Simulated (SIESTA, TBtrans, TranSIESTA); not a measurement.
# Transport through 3 layers of Ca in Pb(111), on the host's in-plane sites (relaxed at zero bias, lead layers held)

Aim: the current through 3 layers of Ca in Pb(111), on the host's in-plane sites (relaxed at zero bias, lead layers held) as the bias grows, with the potential solved under bias. The current runs along the third cell vector; the first and last atoms are layers of the leads.

Main program and level: SIESTA 5.4.2, TranSIESTA 5.4.2 and TBtrans 5.4.2; LDA, numerical atomic orbitals (DZP), PseudoDojo norm-conserving files converted to PSML; Green functions with half-infinite leads, in the first sound run; inputs show where later runs differ.

**1. The structure**

The cell holds 15 atoms: 12 Pb and 3 Ca. Its edges and angles: a = 3.557 Å, b = 3.557 Å, c = 46.363 Å, α = 90.0°, β = 90.0°, γ = 60.0°. Regions: left electrode layer, 3 atoms (3 Pb); scattering region, 9 atoms (6 Pb and 3 Ca); right electrode layer, 3 atoms (3 Pb). The structure's axis is c.

**2. Relaxation with the leads held**

Contact distances set the coupling to the leads, so they are relaxed before any transport step; the lead layers are held so that they stay copies of the electrode cell.

Contents of RELAX.fdf:

```
SystemLabel RELAX
NumberOfAtoms 15
NumberOfSpecies 2
%block ChemicalSpeciesLabel
  1 82 Pb
  2 20 Ca
%endblock ChemicalSpeciesLabel
LatticeConstant 1.0 Ang
%block LatticeVectors
  3.556747 0.000000 0.000000
  1.778374 3.080233 0.000000
  0.000000 0.000000 46.363278
%endblock LatticeVectors
AtomicCoordinatesFormat Ang
%block AtomicCoordinatesAndAtomicSpecies
  0.000000 0.000000 1.452036 1
  1.778374 1.026744 4.356108 1
  3.556747 2.053489 7.260180 1
  0.000000 0.000000 10.164251 1
  1.778374 1.026744 13.068323 1
  3.556747 2.053489 15.972395 1
  0.000000 0.000000 19.343500 2
  1.778374 1.026744 23.181639 2
  3.556747 2.053489 27.019777 2
  0.000000 0.000000 30.390882 1
  1.778374 1.026744 33.294954 1
  3.556747 2.053489 36.199026 1
  0.000000 0.000000 39.103098 1
  1.778374 1.026744 42.007170 1
  3.556747 2.053489 44.911242 1
%endblock AtomicCoordinatesAndAtomicSpecies
XC.Functional LDA
XC.Authors PW92
PAO.BasisSize DZP
PAO.EnergyShift 0.01 Ry
PAO.SplitNorm 0.15
Mesh.Cutoff 300 Ry
ElectronicTemperature 800 K
Spin non-polarized
MaxSCFIterations 100
SCF.MustConverge false
SCF.DM.Tolerance 0.0002
SCF.H.Tolerance 0.002 eV
SCF.Mixer.Method Pulay
SCF.Mixer.Weight 0.05
SCF.Mixer.History 10
WriteMullikenPop 1
%block kgrid.MonkhorstPack
  8 0 0 0.0
  0 8 0 0.0
  0 0 2 0.0
%endblock kgrid.MonkhorstPack
Diag.ParallelOverK true
MD.TypeOfRun Broyden
MD.Steps 40
MD.MaxForceTol 0.05 eV/Ang
MD.MaxDispl 0.15 Ang
Geometry.Must.Converge false
WriteForces true
WriteMDXmol true
%block Geometry.Constraints
  atom [1 -- 3]
  atom [13 -- 15]
%endblock Geometry.Constraints
```

The run is started by

```console
OMP_NUM_THREADS=1 mpirun -n 4 siesta RELAX.fdf > relax.out
```

Log:

```text
[set-up: chosen lines alone; mixer, timer, moment and ruler lines and repeats of a warning are left out throughout]
                           *  WELCOME TO SIESTA  *
reinit: Reading from file RELAX.fdf
reinit: System Label: RELAX
Semicore shell(s) with 10 electrons included in the valence for Pb
Semicore shell(s) with  8 electrons included in the valence for Ca
%block PAO.Basis                 # Define Basis set
# WARNING: This information might be incomplete!
Pb                    4                    # Species label, number of l-shells
 n=6   0   2                         # n, l, Nzeta
   5.447      3.933
   1.000      1.000
 n=6   1   2                         # n, l, Nzeta
   7.550      5.596
   1.000      1.000
 n=5   2   1                         # n, l, Nzeta
   3.677
   1.000
 n=6   2   1                         # n, l, Nzeta
   7.550
   1.000
Ca                    4                    # Species label, number of l-shells
 n=3   0   1                         # n, l, Nzeta
   3.202
   1.000
 n=4   0   2                         # n, l, Nzeta
   8.345      6.342
   1.000      1.000
 n=3   1   1                         # n, l, Nzeta
   3.640
   1.000
 n=4   1   1                         # n, l, Nzeta
   8.345
   1.000
%endblock PAO.Basis
siesta: System type = bulk
initatomlists: Number of atoms, orbitals, and projectors:     15   243   270
redata: Spin configuration                          = none
redata: Mesh Cutoff                                 =   300.0000 Ry
redata: Max. number of SCF Iter                     =      100
Total number of electrons:   198.000000
siesta: k-grid: Number of k-points = 77
  [ 1 -- 3 ]
  [ 13 -- 15 ]
                        Begin Broyden opt. move =      0
Attempting to read DM from file... Failed...
InitMesh: MESH = 36 x 36 x 486 = 629856
InitMesh: Mesh cutoff (required, used) =   300.000   303.687 Ry
[...]
iscf     Eharris(eV)        E_KS(eV)     FreeEng(eV)     dDmax    Ef(eV) dHmax(eV)
   scf:    1   -26069.276639   -26076.611259   -26076.726194  0.944289 -3.180618 27.381052
   scf:    2   -25326.565723   -25851.985147   -25852.111828  0.940798 -3.230884136.962501
   scf:    3   -26103.976727   -26081.772468   -26081.888596  0.803287 -3.208140  8.823442
   scf:    4   -26083.193473   -26082.872614   -26082.990536  0.057008 -3.208685  3.647195
   scf:    5   -26083.522798   -26083.206841   -26083.324876  0.023547 -3.227190  3.813831
   scf:    6   -26085.196827   -26084.370762   -26084.490005  0.122945 -3.316640  3.128150
   scf:    7   -26084.110901   -26084.479329   -26084.599165  0.048597 -3.385663  4.182988
   scf:    8   -26084.654995   -26084.576765   -26084.696607  0.006381 -3.385738  2.886910
   scf:    9   -26083.195585   -26084.305926   -26084.424855  0.039857 -3.384405  6.602854
   scf:   10   -26084.660775   -26084.684409   -26084.803275  0.019576 -3.390702  0.228559
   scf:   11   -26084.397801   -26084.594571   -26084.713375  0.018580 -3.393739  2.861359
   scf:   12   -26084.683439   -26084.685302   -26084.804051  0.016085 -3.392342  0.200700
[... 399 or more further cycles, with the geometry moves between them ...]
   scf:    5   -26084.424831   -26084.685533   -26084.802364  0.025431 -3.397196  1.596796
   scf:    6   -26084.247368   -26084.599450   -26084.715518  0.013781 -3.399023  3.697764
   scf:    7   -26084.556560   -26084.716884   -26084.832967  0.011065 -3.397042  1.503089
   scf:    8   -26084.745611   -26084.740419   -26084.856506  0.002824 -3.397471  0.190422
   scf:    9   -26084.737029   -26084.740092   -26084.856130  0.002509 -3.397517  0.306159
   scf:   10   -26084.739705   -26084.739960   -26084.855937  0.000896 -3.397444  0.384653
mix: Pulay -- inversion failed, > SVD [rank/size] 4 / 9
   scf:   11   -26084.741220   -26084.741296   -26084.857280  0.001029 -3.397297  0.033349
   scf:   12   -26084.741358   -26084.741344   -26084.857303  0.000888 -3.397206  0.042604
   scf:   13   -26084.741372   -26084.741367   -26084.857327  0.000331 -3.397171  0.009116
   scf:   14   -26084.741365   -26084.741368   -26084.857332  0.000335 -3.397125  0.013195
   scf:   15   -26084.741367   -26084.741368   -26084.857334  0.000063 -3.397117  0.004586
   scf:   16   -26084.741368   -26084.741368   -26084.857334  0.000027 -3.397125  0.001305
SCF Convergence by DM+H criterion
max |DM_out - DM_in|         :     0.0000268424
max |H_out - H_in|      (eV) :     0.0013046251
SCF cycle converged after 16 iterations
[...]
siesta: E_KS(eV) =           -26084.7414
[...]
Max    0.026296    constrained
[...]
outcoor: Relaxed atomic coordinates (Ang):
[...]
siesta: Final energy (eV):
siesta:  Band Struct. =   -3683.180705
siesta:       Kinetic =   12228.058731
siesta:       Hartree =   15994.389992
siesta:         Edftu =       0.000000
siesta:       Eso     =       0.000000
siesta:    Ext. field =       0.000000
siesta:         Exch. =   -6403.888556
siesta:         Corr. =    -614.296588
siesta:     Bulk bias =       0.000000
siesta:   Exch.-corr. =   -7018.185144
siesta:  Ion-electron =  -43650.748309
siesta:       Ion-ion =   -3638.256638
siesta:       Ekinion =       0.000000
siesta: D3 dispersion =       0.000000
siesta:         Total =  -26084.741368
siesta:         Fermi =      -3.397125
siesta: Atomic forces (eV/Ang):
siesta:      1   -0.000000    0.000000    0.005923
siesta:      2   -0.000000    0.000001    0.001166
siesta:      3    0.000000   -0.000001    0.075849
siesta:      4    0.000001   -0.000003    0.004076
siesta:      5   -0.000003    0.000025    0.026296
siesta:      6   -0.000000   -0.000002   -0.016273
siesta:      7    0.000000    0.000000    0.015872
siesta:      8    0.000000   -0.000000   -0.000044
siesta:      9    0.000000    0.000001   -0.016056
siesta:     10    0.000000   -0.000001    0.016030
siesta:     11    0.000001   -0.000001   -0.024256
siesta:     12   -0.000002    0.000001   -0.005278
siesta:     13    0.000001   -0.000000   -0.075855
siesta:     14   -0.000000    0.000001   -0.001219
siesta:     15    0.000000   -0.000000   -0.005881
siesta: ----------------------------------------
siesta:    Tot   -0.000001    0.000020    0.000350
[...]
WARNING: BASIS_ENTHALPY and BASIS_HARRIS_ENTHALPY files are deprecated. They will be removed in future releases.
[...]
Mulliken Atomic Populations:
Atom #   charge [q] valence [e]  Species
     1    -0.000578   14.000578  Pb
     2    -0.001968   14.001968  Pb
     3     0.002002   13.997998  Pb
     4    -0.003747   14.003747  Pb
     5    -0.026325   14.026325  Pb
     6    -0.038569   14.038569  Pb
     7     0.077876    9.922124  Ca
     8    -0.017387   10.017387  Ca
     9     0.077954    9.922046  Ca
    10    -0.038636   14.038636  Pb
    11    -0.026348   14.026348  Pb
    12    -0.003708   14.003708  Pb
    13     0.001974   13.998026  Pb
    14    -0.001968   14.001968  Pb
    15    -0.000572   14.000572  Pb
--------------------
 Total    -0.000000
[...]
Job completed
Job completed
```

Elapsed: 18 min, on 4 MPI ranks of Arm Neoverse V1, shared host; peak memory 1.1 GiB.

Step by step:

```csv
step,energy less that of the first step (eV)
1,0.0000
2,-0.0023
3,-0.0451
4,-0.0475
5,-0.0025
6,-0.0464
7,-0.0414
8,0.1249
9,0.0453
10,0.0360
11,0.0034
12,-0.0028
13,-0.0339
14,-0.0042
15,-0.0244
16,-0.0391
17,-0.0175
18,-0.0451
19,-0.0346
20,-0.0491
```

The atoms that moved most (Å):

```csv
atom,dx,dy,dz,length
Pb10,0.000,0.000,-0.136,0.136
Pb6,0.000,0.000,0.135,0.135
Ca7,0.000,0.000,-0.124,0.124
Ca9,0.000,0.000,0.124,0.124
Pb11,0.000,0.000,-0.093,0.093
Pb5,0.000,0.000,0.092,0.092
Pb4,0.000,0.000,0.056,0.056
Pb12,0.000,0.000,-0.055,0.055
```

Final coordinates:

```cif
data_structure
_symmetry_space_group_name_H-M 'P 1'
_symmetry_Int_Tables_number 1
_cell_length_a 3.5567
_cell_length_b 3.5567
_cell_length_c 46.3633
_cell_angle_alpha 90.000
_cell_angle_beta 90.000
_cell_angle_gamma 60.000
_cell_volume 507.94
loop_
_atom_site_label
_atom_site_type_symbol
_atom_site_fract_x
_atom_site_fract_y
_atom_site_fract_z
_atom_site_occupancy
Pb1 Pb 0.00000 0.00000 0.03132 1
Pb2 Pb 0.33333 0.33333 0.09396 1
Pb3 Pb 0.66667 0.66667 0.15659 1
Pb4 Pb 0.00000 0.00000 0.22043 1
Pb5 Pb 0.33334 0.33333 0.28386 1
Pb6 Pb 0.66667 0.66667 0.34743 1
Ca7 Ca 0.00000 0.00000 0.41453 1
Ca8 Ca 0.33333 0.33333 0.50000 1
Ca9 Ca 0.66667 0.66667 0.58546 1
Pb10 Pb 0.00000 0.00000 0.65257 1
Pb11 Pb 0.33333 0.33333 0.71612 1
Pb12 Pb 0.66667 0.66667 0.77958 1
Pb13 Pb 0.00000 0.00000 0.84341 1
Pb14 Pb 0.33333 0.33333 0.90604 1
Pb15 Pb 0.66667 0.66667 0.96868 1
```

This step gave:

| Property | Result |
| --- | --- |
| free energy | -26084.8573 eV |
| Fermi energy | -3.397 eV |
| orbitals | 243 |
| largest force component on a free atom | 0.02630 eV/Å |
| geometry steps | 21 |

The path lists 20 of the run's 21 geometries; the energy of the last one is missing from the table. From the first geometry to the last the energy changes by -0.0556 eV.

**3. Bulk run of the lead**

This step: LDA, numerical atomic orbitals (DZP), PseudoDojo norm-conserving files converted to PSML; periodic bulk run (SIESTA 5.4.2).

System of this step: principal layer of the lead. The cell holds 3 atoms: 3 Pb. Cell: a = 3.557 Å, b = 3.557 Å, c = 8.712 Å, α = 90.0°, β = 90.0°, γ = 60.0°. The structure's axis is c.

First the electrode alone: a periodic run of one principal layer, saved for the self-energies. Its Fermi level is the reference for all that follows.

Contents of ELEC.fdf:

```
SystemLabel ELEC
NumberOfAtoms 3
NumberOfSpecies 2
%block ChemicalSpeciesLabel
  1 82 Pb
  2 20 Ca
%endblock ChemicalSpeciesLabel
LatticeConstant 1.0 Ang
%block LatticeVectors
  3.556747 0.000000 0.000000
  1.778374 3.080233 0.000000
  0.000000 0.000000 8.712216
%endblock LatticeVectors
AtomicCoordinatesFormat Ang
%block AtomicCoordinatesAndAtomicSpecies
  0.000000 0.000000 1.452036 1
  1.778374 1.026744 4.356108 1
  3.556747 2.053489 7.260180 1
%endblock AtomicCoordinatesAndAtomicSpecies
XC.Functional LDA
XC.Authors PW92
PAO.BasisSize DZP
PAO.EnergyShift 0.01 Ry
PAO.SplitNorm 0.15
Mesh.Cutoff 300 Ry
ElectronicTemperature 300 K
Spin non-polarized
MaxSCFIterations 200
SCF.MustConverge true
SCF.DM.Tolerance 0.0001
SCF.H.Tolerance 0.001 eV
SCF.Mixer.Method Pulay
SCF.Mixer.Weight 0.05
SCF.Mixer.History 10
WriteMullikenPop 1
%block kgrid.MonkhorstPack
  8 0 0 0.0
  0 8 0 0.0
  0 0 12 0.0
%endblock kgrid.MonkhorstPack
Diag.ParallelOverK true
TS.HS.Save true
TS.DE.Save true
```

The run is started by

```console
OMP_NUM_THREADS=1 mpirun -n 4 siesta ELEC.fdf > main.lead.out
```

Log:

```text
[set-up: chosen lines alone; mixer, timer, moment and ruler lines and repeats of a warning are left out throughout]
                           *  WELCOME TO SIESTA  *
reinit: Reading from file ELEC.fdf
reinit: System Label: ELEC
Semicore shell(s) with 10 electrons included in the valence for Pb
Semicore shell(s) with  8 electrons included in the valence for Ca
%block PAO.Basis                 # Define Basis set
# WARNING: This information might be incomplete!
Pb                    4                    # Species label, number of l-shells
 n=6   0   2                         # n, l, Nzeta
   5.447      3.933
   1.000      1.000
 n=6   1   2                         # n, l, Nzeta
   7.550      5.596
   1.000      1.000
 n=5   2   1                         # n, l, Nzeta
   3.677
   1.000
 n=6   2   1                         # n, l, Nzeta
   7.550
   1.000
Ca                    4                    # Species label, number of l-shells
 n=3   0   1                         # n, l, Nzeta
   3.202
   1.000
 n=4   0   2                         # n, l, Nzeta
   8.345      6.342
   1.000      1.000
 n=3   1   1                         # n, l, Nzeta
   3.640
   1.000
 n=4   1   1                         # n, l, Nzeta
   8.345
   1.000
%endblock PAO.Basis
siesta: System type = bulk
initatomlists: Number of atoms, orbitals, and projectors:      3    54    54
redata: Spin configuration                          = none
redata: Mesh Cutoff                                 =   300.0000 Ry
redata: Max. number of SCF Iter                     =      200
Total number of electrons:    42.000000
siesta: k-grid: Number of k-points = 424
Attempting to read DM from file... Failed...
InitMesh: MESH = 36 x 36 x 96 = 124416
InitMesh: Mesh cutoff (required, used) =   300.000   335.573 Ry
[...]
iscf     Eharris(eV)        E_KS(eV)     FreeEng(eV)     dDmax    Ef(eV) dHmax(eV)
   scf:    1    -5735.895183    -5732.700699    -5732.704238  0.546598 -3.262155  2.819868
   scf:    2    -5732.846124    -5732.773833    -5732.777424  0.012439 -3.277548  2.616553
   scf:    3    -5733.523398    -5733.208851    -5733.213592  0.134021 -3.481961  0.057409
   scf:    4    -5733.208141    -5733.208627    -5733.213422  0.005729 -3.492745  0.072693
   scf:    5    -5733.209200    -5733.208936    -5733.213726  0.002472 -3.490481  0.021991
   scf:    6    -5733.208986    -5733.208962    -5733.213749  0.000509 -3.489797  0.011503
   scf:    7    -5733.208992    -5733.208978    -5733.213757  0.000492 -3.489266  0.000976
mix: Pulay -- inversion failed, > SVD [rank/size] 3 / 6
   scf:    8    -5733.208977    -5733.208978    -5733.213757  0.000052 -3.489184  0.000118
SCF Convergence by DM+H criterion
max |DM_out - DM_in|         :     0.0000515460
max |H_out - H_in|      (eV) :     0.0001177244
SCF cycle converged after 8 iterations
[...]
siesta: E_KS(eV) =            -5733.2090
[...]
Max    0.000000    constrained
[...]
siesta: Final energy (eV):
siesta:  Band Struct. =    -720.767859
siesta:       Kinetic =    2792.417782
siesta:       Hartree =    1052.450877
siesta:         Edftu =       0.000000
siesta:       Eso     =       0.000000
siesta:    Ext. field =       0.000000
siesta:         Exch. =   -1469.565911
siesta:         Corr. =    -138.830699
siesta:     Bulk bias =       0.000000
siesta:   Exch.-corr. =   -1608.396610
siesta:  Ion-electron =   -4694.259167
siesta:       Ion-ion =   -3275.421859
siesta:       Ekinion =       0.000000
siesta: D3 dispersion =       0.000000
siesta:         Total =   -5733.208978
siesta:         Fermi =      -3.489184
[...]
WARNING: BASIS_ENTHALPY and BASIS_HARRIS_ENTHALPY files are deprecated. They will be removed in future releases.
[...]
Mulliken Atomic Populations:
Atom #   charge [q] valence [e]  Species
     1     0.000000   14.000000  Pb
     2    -0.000000   14.000000  Pb
     3    -0.000000   14.000000  Pb
--------------------
 Total    -0.000000
[...]
Job completed
Job completed
```

The job ended after 7.1 s (4 MPI ranks; peak memory 0.72 GiB).

This step gave:

| Property | Result |
| --- | --- |
| free energy | -5733.2138 eV |
| Fermi energy | -3.489 eV |
| orbitals | 54 |
| largest coupling past the next principal layer | 0 eV |

SIESTA lists orbital radii in bohr. The longest on the lead's atoms, 7.55 bohr, is 4.00 Å, so two such orbitals overlap up to 7.99 Å; the nearest atoms of layers two apart are 11.80 Å apart. The projectors of the pseudopotentials let the Hamiltonian reach a little farther than the overlap.

A principal layer may touch only the next one. The stored Hamiltonian has no element past the next layer.

(Continued in part 2 of 6.)

[Logs are printed without paths, hosts, clocks, repeated set-up lines and the standing remarks that a program may print on its own settings, such as how far it seeks lower states.]

[Hosts, paths, dates, database ids (printed as entryN), source tags and the programs' standing remarks are cut or masked in the printed files.]

[The hand estimate by Mott's formula is printed only where it lies within 25 % of the full integral.]
